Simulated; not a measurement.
# What MgSnO3 in I4/mcm, a phase reached by a soft mode distorts into

Wanted: the energy along a soft mode of MgSnO3 in I4/mcm, a phase reached by a soft mode and the structure at the end.

Main program and level: unnamed code; DFT PBEsol, scalar-relativistic, plane waves, PAW; PAW set soft_1.

Report form: the programs' logs are mostly left out.

The structure was built from a prototype and need not be the compound's stable phase.

## (1) Set-up

It takes space group I4/mcm (No. 140, tetragonal). The conventional cell has a = 5.494 Å, b = 5.494 Å, c = 7.842 Å, α = 90.00°, β = 90.00°, γ = 90.00°. Nearest to Mg lie 4 O at 2.32 Å. Nearest to Sn lie 6 O at 1.96 to 2.06 Å. Nearest to O lie 2 Sn at 2.06 Å and 2 Mg at 2.32 Å. Nearest to O lie 2 Sn at 1.96 Å. Farther neighbours and most contacts between anions are not listed.

## (2) Linear response at the zone centre

This phase was reached earlier by freezing in an unstable mode of a structure of higher symmetry and relaxing. Its zone-centre modes can show that it is still unstable.

File input.yaml:

```yaml
crystal:
  lattice:
    - [-2.7470698359, 2.7470698359, 3.920773283]
    - [2.7470698359, -2.7470698359, 3.920773283]
    - [2.7470698359, 2.7470698359, -3.920773283]
  atoms:
    - { symbol: Mg, position: [0.75, 0.25, 0.5] }
    - { symbol: Mg, position: [0.25, 0.75, 0.5] }
    - { symbol: Sn, position: [0.0, 0.0, 0.0] }
    - { symbol: Sn, position: [0.5, 0.5, 0.0] }
    - { symbol: O, position: [0.6603542561, 0.1603542561, 0.8207085122] }
    - { symbol: O, position: [0.3396457439, 0.8396457439, 0.1792914878] }
    - { symbol: O, position: [0.75, 0.75, 0.0] }
    - { symbol: O, position: [0.25, 0.25, 0.0] }
    - { symbol: O, position: [0.1603542561, 0.3396457439, 0.5] }
    - { symbol: O, position: [0.8396457439, 0.6603542561, 0.5] }
kpoints:
  mp_grid: { grid: [6, 6, 6] }
hamiltonian:
  xc: pbesol
  pseudopotentials: { kind: paw, paw: { folder: soft_1 }, xc_functional: pbe }
scf:
  occupations: { method: fixed }
output:
  eigenvalues: true
phonons:
  method: dfpt
  dielectric: true
  rigid_motions: translations
```

Command:

```bash
> dft run input.yaml --threads 8 --pin off --max-ram 16384MiB --backend cpu --events-out ev --progress --plain --runs-dir out
```

Run time: 5.4 min. Hardware: 8 threads of Arm Neoverse V2, shared host; peak memory 2.9 GiB; 23 min of CPU time.

Numbers from this step:

| Item | Value |
| --- | --- |
| gap on the k-mesh | 1.610 eV |
| volume per atom | 11.84 Å³ |
| sum-rule residual before enforcement | 1.31e-4 eV/Å² |
| miss of the charge sum rule | 0.01348 e |
| estimated error of the dielectric tensor | 0.02557 |
| estimated error of the Born charges | 0.02737 e |
| point group | 4/mmm |
| highest optical mode at the zone centre (no LO-TO term) | 842.2 cm⁻¹ |
| lowest optical zone-centre mode | -288.4 cm⁻¹ |
| mean high-frequency dielectric constant | 4.318 |
| largest Born charge (third of the trace) | 4.032 e |
| top of the zone-centre spectrum with the field | 924.3 cm⁻¹ |

Without the LO-TO term. Patterns of degenerate modes are one choice out of their space. The modes at Γ (shares of kinetic energy by element, %) (negative means imaginary):

```
mode  frequency (cm⁻¹)  symmetry  Mg %  Sn %  O %
   1            -288.4        Eg     5     0   95
   2            -288.4        Eg     5     0   95
   3            -194.4        Eu    37     0   63
   4            -194.4        Eu    37     0   63
   5             -77.0        Eg    76     0   24
   6             -77.0        Eg    76     0   24
   7             -69.9       A2u    76     1   22
   8               0.0  acoustic    13    62   25
   9               0.0  acoustic    13    62   25
  10               0.0  acoustic    13    62   25
  11             130.9       B2g    99     0    1
  12             203.2        Eu    46    28   26
  13             203.2        Eu    46    28   26
  14             219.4        Eu     3    62   36
  15             219.4        Eu     3    62   36
  16             223.9       B1u     0     0  100
  17             282.8       A2u    11    29   60
  18             311.3        Eu     1    43   56
  19             311.3        Eu     1    43   56
  20             327.0       A1u     0   100    0
  21             360.1        Eg    19     0   81
  22             360.1        Eg    19     0   81
  23             434.7       A1g     0     0  100
  24             498.1       B1g     0     0  100
  25             517.4       B2g     1     0   99
  26             570.3       A2g     0     0  100
  27             624.9        Eu     0     5   95
  28             624.9        Eu     0     5   95
  29             841.2       A2u     0     8   92
  30             842.2       A2g     0     0  100
```

Displacements in mode 2 (-288.4 cm⁻¹), the largest set to 1:
```
Mg1 -0.01 -0.23  0.00
Mg2  0.01  0.23  0.00
Sn3  0.00  0.00  0.00
Sn4  0.00  0.00  0.00
O5   0.00  0.00  0.57
O6   0.00  0.00 -0.57
O7   0.04 -1.00  0.00
O8  -0.04  1.00  0.00
O9   0.00  0.00 -0.53
O10  0.00  0.00  0.53
```

Displacements in mode 14 (219.4 cm⁻¹), the largest set to 1:
```
Mg1  0.01  0.46  0.00
Mg2  0.01  0.46  0.00
Sn3  0.99  0.07  0.00
Sn4 -0.98  0.11  0.00
O5  -0.99 -1.00  0.00
O6  -0.99 -1.00  0.00
O7   0.01  0.62  0.00
O8   0.01  0.62  0.00
O9   0.95 -0.96  0.00
O10  0.95 -0.96  0.00
```

Before it was imposed, the acoustic sum rule was missed by 1.3e-4 eV/Å² and the charge sum rule by 0.013 e. Small misses are needed for a sound result but don't prove that mesh and cutoff are converged. The lowest optical mode is imaginary, 288.4i cm⁻¹, so the energy falls along it.

The log warns of the k mesh: “the force constants stand on the 6×6×6 k-mesh, whose period is 13.83 times the interband length at k = (0.0000, 0.0000, 0.0000), direct gap 1.902 eV, under 14: take them and everything formed from them as unconverged”.

## (3) The mode frozen in, largest atomic shift 0 Å

The mode followed lies at Γ with frequency 288.4i cm⁻¹ and is 2-fold degenerate, the softest among the wavevectors solved. At small amplitude the distorted cell has space group no. 12 by a symmetry search on the positions. The undistorted cell that holds it gives the zero of energy on the same k mesh.

input.yaml: that of step 2 with these lines changed.

```diff
@@ -22,8 +22,6 @@
 scf:
-  occupations: { method: fixed }
+  occupations: { method: gaussian, width: 0.02 }
 output:
+  forces: true
+  stress: true
   eigenvalues: true
-phonons:
-  method: dfpt
-  dielectric: true
-  rigid_motions: translations
```

The job ended after 12 s (8 threads; peak memory 0.63 GiB).

This step gave:

```
pressure                         : -0.003994 GPa
energy from the undistorted cell : 0 meV/atom
```

At this level the gap is 1.61 eV on the k-mesh of the self-consistent run, which can miss the band edges.

## (4) The mode frozen in, largest atomic shift 0.6 Å

The atoms are moved along the unstable eigenvector, the largest shift by 0.6 Å, with the cell fixed.

input.yaml, the sections that differ from step 3:

```yaml
crystal:
  lattice:
    - [-2.7470698359, 2.7470698359, 3.920773283]
    - [2.7470698359, -2.7470698359, 3.920773283]
    - [2.7470698359, 2.7470698359, -3.920773283]
  atoms:
    - { symbol: Mg, position: [0.7318902081, 0.2681097919, 0.5] }
    - { symbol: Mg, position: [0.2681097919, 0.7318902081, 0.5] }
    - { symbol: Sn, position: [0.0, 0.0, 0.0] }
    - { symbol: Sn, position: [0.5, 0.5, 0.0] }
    - { symbol: O, position: [0.6603542561, 0.1603542561, 0.8207085122] }
    - { symbol: O, position: [0.3396457439, 0.8396457439, 0.1792914878] }
    - { symbol: O, position: [0.6727787981, 0.6727787981, -0.1544424037] }
    - { symbol: O, position: [0.3272212019, 0.3272212019, 0.1544424037] }
    - { symbol: O, position: [0.1009172438, 0.2802087316, 0.5] }
    - { symbol: O, position: [0.8990827562, 0.7197912684, 0.5] }
# kpoints, hamiltonian, scf, output: as in step 3
```

Run time: 21 s. Hardware: 8 threads; peak memory 0.73 GiB.

This step gave:

```yaml
pressure: -5.406 GPa
gap_on_the_k_mesh: 1.482 eV
energy_from_the_undistorted_cell: -162.3 meV/atom
```

The energy, extrapolated to zero smearing, is -162.28 meV/atom against the undistorted cell.

The run ends at a pressure of -5.41 GPa, with forces up to 0.97 eV/Å.

## (5) Energy along the mode, all amplitudes (two of the runs are shown above)

An imaginary frequency means negative curvature, so the energy should fall and then rise again as anharmonic terms take over.

This step gave:

| Quantity | Value |
| --- | --- |
| depth at the lowest point sampled | 162.3 meV/atom |
| largest atomic shift at that point | 0.6 Å |

The energy from the parent by largest atomic shift:

```
largest atomic shift (Å)  energy from the parent (meV/atom)
                   0.000                                  0
                   0.040                              -1.32
                   0.080                              -5.23
                   0.140                              -15.7
                   0.220                              -37.0
                   0.320                              -71.8
                   0.450                               -121
                   0.600                               -162
```

Displacement at unit largest shift by atom:

```
atom   x (Å)   y (Å)   z (Å)   size
 Mg1   0.166  -0.166   0.000  0.235
 Mg2  -0.166   0.166   0.000  0.235
 Sn3   0.000   0.000   0.000  0.000
 Sn4   0.000   0.000   0.000  0.000
  O5   0.000   0.000   0.000  0.000
  O6   0.000   0.000   0.000  0.000
  O7  -0.707  -0.707   0.000  1.000
  O8   0.707   0.707   0.000  1.000
  O9   0.000   0.000  -0.777  0.777
 O10   0.000   0.000   0.777  0.777
```

The lowest of the steps tried is the last one, at 0.6 Å, 162 meV/atom below the parent; the bottom of the well need not coincide with a step.

## (6) Relaxing from the distorted cell

Starting from the lowest point found, all atoms and the cell are let go, so that strain and other modes of the same symmetry can join in.

input.yaml: that of step 4 with these lines changed.

```diff
@@ -22,3 +22,3 @@
 scf:
-  occupations: { method: gaussian, width: 0.02 }
+  occupations: { method: fixed }
 output:
@@ -27 +27,6 @@
   eigenvalues: true
+relax:
+  adjacent_minimum: "off"
+  f_tol: 0.002
+  max_steps: 120
+  cell: { stress_tol: 0.03 }
```

The job ended after 2.5 min (8 threads; peak memory 0.79 GiB; 5.2 min of CPU time).

Step by step:

```
step  energy less that of the first step (eV)  largest force component (eV/Å)  pressure (GPa)  volume (Å³)
   1                                   0.0000                          0.6271           -5.41       118.35
   2                                  -0.4108                          0.4291           -2.89       116.96
   3                                  -0.5780                          0.1944            2.25       112.93
   4                                  -0.6053                          0.0379           -0.14       114.31
   5                                  -0.6059                          0.0367            0.02       114.22
   6                                  -0.6062                          0.0017            0.01       114.22
   7                                  -0.6061                          0.0004            0.00       114.23
  8*                                  -0.6021                          0.0006           -0.09       114.23
   9                                  -0.6023                          0.0022            0.01       114.18
  10                                  -0.6023                          0.0003            0.00       114.18
 11*                                  -0.6022                          0.0003            0.00       114.18
```

Relaxation steps marked * repeat the geometry before them on a plane-wave basis chosen anew for their cell, so energy and pressure can jump there.

Forces are held to the 4 operations that the run works with; a distortion that breaks them can't arise in this run.

```
     cell as run  before   after  change
           a (Å)   5.520   5.223  -5.4 %
           b (Å)   5.520   5.583  +1.2 %
           c (Å)   5.520   5.472  -0.9 %
           α (°)  120.30  120.68  +0.3 %
           β (°)  120.30  118.51  -1.5 %
           γ (°)   89.47   90.00  +0.6 %
volume (Å³/atom)   11.84   11.42  -3.5 %
```

The atoms that moved most (Å, as changes of fractional coordinates times the final cell):

```
atom      dx      dy      dz  length
 Mg1   0.030  -0.030  -0.186   0.191
 Mg2  -0.030   0.030   0.186   0.191
  O9  -0.043   0.043  -0.178   0.188
 O10   0.043  -0.043   0.178   0.188
  O7  -0.059  -0.059   0.000   0.083
  O8   0.059   0.059   0.000   0.083
  O6  -0.010  -0.010   0.000   0.014
  O5   0.010   0.010   0.000   0.014
```

Numbers from this step:

```yaml
pressure: -0.002528 GPa
gap_on_the_k_mesh: 1.377 eV
volume_per_atom: 11.42 Å³
```

The distorted start has space group C2/m; the relaxation ends in Imma.

## (7) The new phase in its own primitive cell

The relaxed structure is symmetrised, reduced to its primitive cell and relaxed tightly, as its phonons need.

input.yaml, the sections that differ from step 6:

```yaml
crystal:
  lattice:
    - [-2.7916304027, 3.9152252156, 2.6116801653]
    - [2.7916304027, -3.9152252156, 2.6116801653]
    - [2.7916304027, 3.9152252156, -2.6116801653]
  atoms:
    - { symbol: Mg, position: [0.7009103615, 0.4509103615, 0.25] }
    - { symbol: Mg, position: [0.2990896385, 0.5490896385, 0.75] }
    - { symbol: Sn, position: [0.0, 0.0, 0.0] }
    - { symbol: Sn, position: [0.5, 0.0, 0.5] }
    - { symbol: O, position: [0.6621441773, 0.0, 0.1621441773] }
    - { symbol: O, position: [0.3378558227, 0.0, 0.8378558227] }
    - { symbol: O, position: [0.6621441773, 0.5, 0.6621441773] }
    - { symbol: O, position: [0.3378558227, 0.5, 0.3378558227] }
    - { symbol: O, position: [0.0851161051, 0.8351161051, 0.25] }
    - { symbol: O, position: [0.9148838949, 0.1648838949, 0.75] }
relax:
  adjacent_minimum: "off"
  f_tol: 0.001
  max_steps: 60
  cell: { stress_tol: 0.01 }
# kpoints, hamiltonian, scf, output: as in step 6
```

Elapsed: 9.6 s, on 8 threads; peak memory 0.68 GiB.

Little changed from the start: no atom moved by 0.005 Å and no cell edge by 0.1 %.

Numbers from this step:

```
pressure           : -0.002661 GPa
direct gap on mesh : 1.449 eV
```

The largest force component left is 0.55 meV/Å and the pressure is -0.003 GPa, within the tolerances set. The cell now holds 11.42 Å³/atom.

(Part 1 of 2 ends here.)

[Logs are printed without paths, hosts, clocks, repeated set-up lines and the standing remarks that a program may print on its own settings, such as how far it seeks lower states.]

[Hosts, paths, dates, database ids (printed as entryN), source tags and the programs' standing remarks are cut or masked in the printed files.]
